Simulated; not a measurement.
# SnO2 (2H monolayer): the gap up the ladder of methods, part 2 of 2

Which level of theory is worth its cost for the gap of SnO2 (2H monolayer)?

Density functionals, hybrids and G0W0, plane waves, PAW. Known limits of the many-body steps: not at the basis limit; coarse mesh for a sheet; no spin-orbit coupling.

So far. Step 5 (HSE06 on the 6×6×1 mesh): The gap stands +1.34 eV against PBEsol. Step 6 (PBE0 on the 6×6×1 mesh): The gap stands +2.07 eV against PBEsol.

In doubt: masses and optical values from hybrid runs of this build are listed as unsure (step 8), which bears on the screening that GW takes from such a start.

**7. G0W0@PBEsol, 6×6×1 mesh, 442 empty bands, screening to 90 eV, PAW set soft_1 files**

G0W0 replaces the xc potential by the self-energy, built once from these orbitals. Only a window of levels is corrected, while the sums run over the empty bands that the input names. This step takes PAW set soft_1 files.

This step: G0W0 on PBEsol, plane waves, PAW; PAW set soft_1.

Contents of input.yaml:

```yaml
crystal:
  lattice:
    - [3.0633657874, 0.0, 0.0]
    - [-1.5316828937, 2.652952593, 0.0]
    - [0.0, 0.0, 28.1]
  atoms:
    - { symbol: Sn, position: [0.3333333333, 0.6666666667, 0.5] }
    - { symbol: O, position: [0.6666666667, 0.3333333333, 0.5434533073] }
    - { symbol: O, position: [0.6666666667, 0.3333333333, 0.4565466927] }
  periodic: [true, true, false]
kpoints:
  mp_grid: { grid: [6, 6, 1] }
hamiltonian:
  xc: pbesol
  pseudopotentials: { kind: paw, paw: { folder: soft_1 }, xc_functional: pbe }
scf:
  occupations: { method: fixed }
  convergence: { dr2_threshold: 1.0e-10 }
gw:
  n_empty_bands: 442
  ecut_chi: 90.0
  qp_bands: [v2, c2]
  qp_kpoints: band_edges
  screening: { model: contour_deformation }
```

Launch:

```
$ dft run input.yaml --threads 8 --pin off --max-ram 17510MiB --backend cpu --events-out ev --progress --plain --runs-dir out
```

Numbers of over 12 decimals in the logs are rounded to 6 here.

What it wrote:

```text
[...]
Crystal: 3 atoms, lattice volume = 228.368 Å³
Basis set: ecut = 420 eV, 4437 PW (Γ)
Bands: 17, of which v1, the nominal top of the filled ones, is band 13 counted from 1 (12 counted from 0)
Symmetry: 12 space group operations
[...]
k-points: 7 of 36 (time reversal used)
[...]
5    15     -3.2954   -12.4026    -4.0337   -17.7767  0.7528    -1.8448    -1.9551  root ?
     6    12    -10.5024   -24.8897     4.3360   -19.7317  0.7060   -11.3693   -11.3244  root *
     6    13     -8.5085   -26.4270     4.8016   -20.8618  0.6936    -9.2970    -9.2721  root *
     6    14     -3.6554   -12.0263    -3.7674   -17.0836  0.7511    -2.2738    -2.3654  root *
     6    15     -3.5773   -15.3186    -3.9555   -20.8137  0.7392    -1.8690    -2.0377  root * ?
[key lines of the parts left out:]
SCF converged after 10 iterations
Free energy (F): -7069.608111 eV
Fermi energy:    -8.508514 eV
```

Run time: 1.8 min. Hardware: 8 threads of Arm Neoverse V2, shared host; peak memory 5.5 GiB; 13 min of CPU time.

Numbers from this step:

```yaml
bands_summed: 455
plane_waves_in_the_screening_matrix: 457
g0w0_gap_on_the_mesh: 2.496 eV
k_of_the_valence_top: 0.3333, 0.3333, 0
k_of_the_conduction_bottom: 0, 0, 0
starting_gap_on_the_mesh: 0.6913 eV
least_direct_g0w0_gap_on_the_computed_points: 3.240 eV
```

The gap on the mesh goes from 0.69 eV to 2.50 eV, a correction of +1.80 eV. Between the two edge states, bare exchange in place of the xc potential would open the gap by 8.45 eV, and correlation takes back 6.65 eV.

**8. G0W0@HSE06, 6×6×1 mesh, 205 empty bands, screening to 54 eV, PAW set soft_1 files**

One-shot GW remembers its start. Another functional's orbitals and levels show by how much. Bands and cutoff are not those of the step before, so part of the change comes from them.

This step: G0W0 on HSE06, plane waves, PAW; PAW set soft_1.

input.yaml, the sections that differ from step 7:

```yaml
hamiltonian:
  xc: hse06
  pseudopotentials: { kind: paw, paw: { folder: soft_1 } }
scf:
  occupations: { method: fixed }
gw:
  n_empty_bands: 205
  ecut_chi: 54.0
  qp_bands: [v2, c2]
  qp_kpoints: band_edges
  screening: { model: contour_deformation }
# crystal, kpoints: as in step 7
```

What it wrote:

```text
[...]
Crystal: 3 atoms, lattice volume = 228.368 Å³
Basis set: ecut = 420 eV, 4437 PW (Γ)
Bands: 17, of which v1, the nominal top of the filled ones, is band 13 counted from 1 (12 counted from 0)
Symmetry: 12 space group operations
[...]
k-points: 7 of 36 (time reversal used)
[...]
1    14     -6.3980   -14.2724    -2.0996   -17.8224  0.8118    -4.9168    -4.9475  root
     1    15     -0.9206    -7.8215    -3.1869   -12.0202  0.8381     0.0864     0.0912  root
[...]
6    12    -11.7169   -24.9690     3.8678   -20.9490  0.7596   -11.8696   -11.8691  root
     6    13     -9.7586   -26.5307     4.2685   -22.2345  0.7612    -9.7862    -9.7862  root
     6    14     -3.2312   -11.3859    -3.1841   -15.9415  0.8115    -1.8257    -1.8597  root
     6    15     -2.9264   -14.7252    -3.2272   -19.6932  0.8046    -1.1185    -1.1856  root
[key lines of the parts left out:]
Free energy (F): -7160.481999 eV
Fermi energy:    -9.758564 eV
```

Run time: 66 s. Hardware: 8 threads; peak memory 2.4 GiB; 7.8 min of CPU time.

Numbers from this step:

| Quantity | Value |
| --- | --- |
| bands summed | 218 |
| plane waves in the screening matrix | 195 |
| G0W0 gap on the mesh | 3.348 eV |
| k of the valence top | 0.3333, 0.3333, 0 |
| k of the conduction bottom | 0, 0, 0 |
| starting gap on the mesh | 2.028 eV |
| least direct G0W0 gap on the computed points | 3.944 eV |

Against the run with 6×6×1 mesh, 442 empty bands, screening to 90 eV, PAW set soft_1 files on PBEsol, the gap moves by +0.85 eV, while the start moved by +1.34 eV.

**9. The ladder**

Times are wall times on 8 threads of Arm Neoverse V2, shared host, good to a factor of about two. G0W0 rows are gaps on the mesh, lowered by the amount that the mesh misses the start's edges, a rough step that assumes the same correction there, and left as they are where G0W0 moved an edge. Each GW time includes its own self-consistent start, and the row with a band path holds that path's cost.

```csv
level,mesh,"empty bands, cutoff",gap (eV),least direct gap (eV),time
PBEsol,9×9×1,-,0.69,1.42,1.7 s
PBEsol+SOC,9×9×1,-,0.69,1.42,9.7 s
r2SCAN,9×9×1,-,1.11,1.84,2.7 s
HSE06,6×6×1,-,2.03,2.71,13 s
PBE0,6×6×1,-,2.76,3.43,12 s
G0W0@PBEsol,6×6×1,"442, 90 eV",2.50,-,1.8 min
G0W0@HSE06,6×6×1,"205, 54 eV",3.35,-,66 s
```

**10. Outcome**

- PBEsol: 0.69 eV
- PBEsol+SOC: 0.69 eV
- r2SCAN: 1.11 eV
- HSE06: 2.03 eV
- PBE0: 2.76 eV
- G0W0@PBEsol: 2.50 eV (455 bands)
- G0W0@HSE06: 3.35 eV (218 bands)
- how G0W0 is read: gap on the mesh, lowered by the amount that the mesh misses the start's edges, a rough step that assumes the same correction there
- known limits: not at the basis limit; coarse mesh for a sheet; no spin-orbit coupling

In words: No functional comes within 0.25 eV of G0W0@PBEsol. Of the functionals, PBE0 lies nearest G0W0@PBEsol (+0.27 eV), at 0.12 times its time. The G0W0 values span 0.85 eV over their starting points, which themselves span 1.34 eV; the highest and lowest are at different counts of bands, so the spread is not like for like. PBE0 lies 0.73 eV above HSE06, from the long-range exchange that HSE06 screens away. Spin-orbit coupling changes the PBEsol gap by +0.002 eV; only rows marked SOC hold it. The G0W0 rows differ in bands and cutoff, so their differences hold a basis part of either sign. Bands and cutoff are finite, so the gap is not at the basis limit. The miss can reach some tenths of an eV and take either sign; the mesh is an error of its own. The mesh in the plane is coarse for a sheet; gap and any exciton binding can still move on denser ones.

[Paths, hosts, dates, memory and timing lines, banners, echoed tables and standing remarks are left out of the program output.]

[Logs are printed without paths, hosts, clocks, repeated set-up lines and the standing remarks that a program may print on its own settings, such as how far it seeks lower states.]

[Runs of the session that timed out or met a known fault of the program may be left out.]

[Cells called generated may have been cut or substituted from an entry of the Crystallography Open Database or the Materials Project.]

[Hosts, paths, dates, database ids (printed as entryN), source tags and the programs' standing remarks are cut or masked in the printed files.]
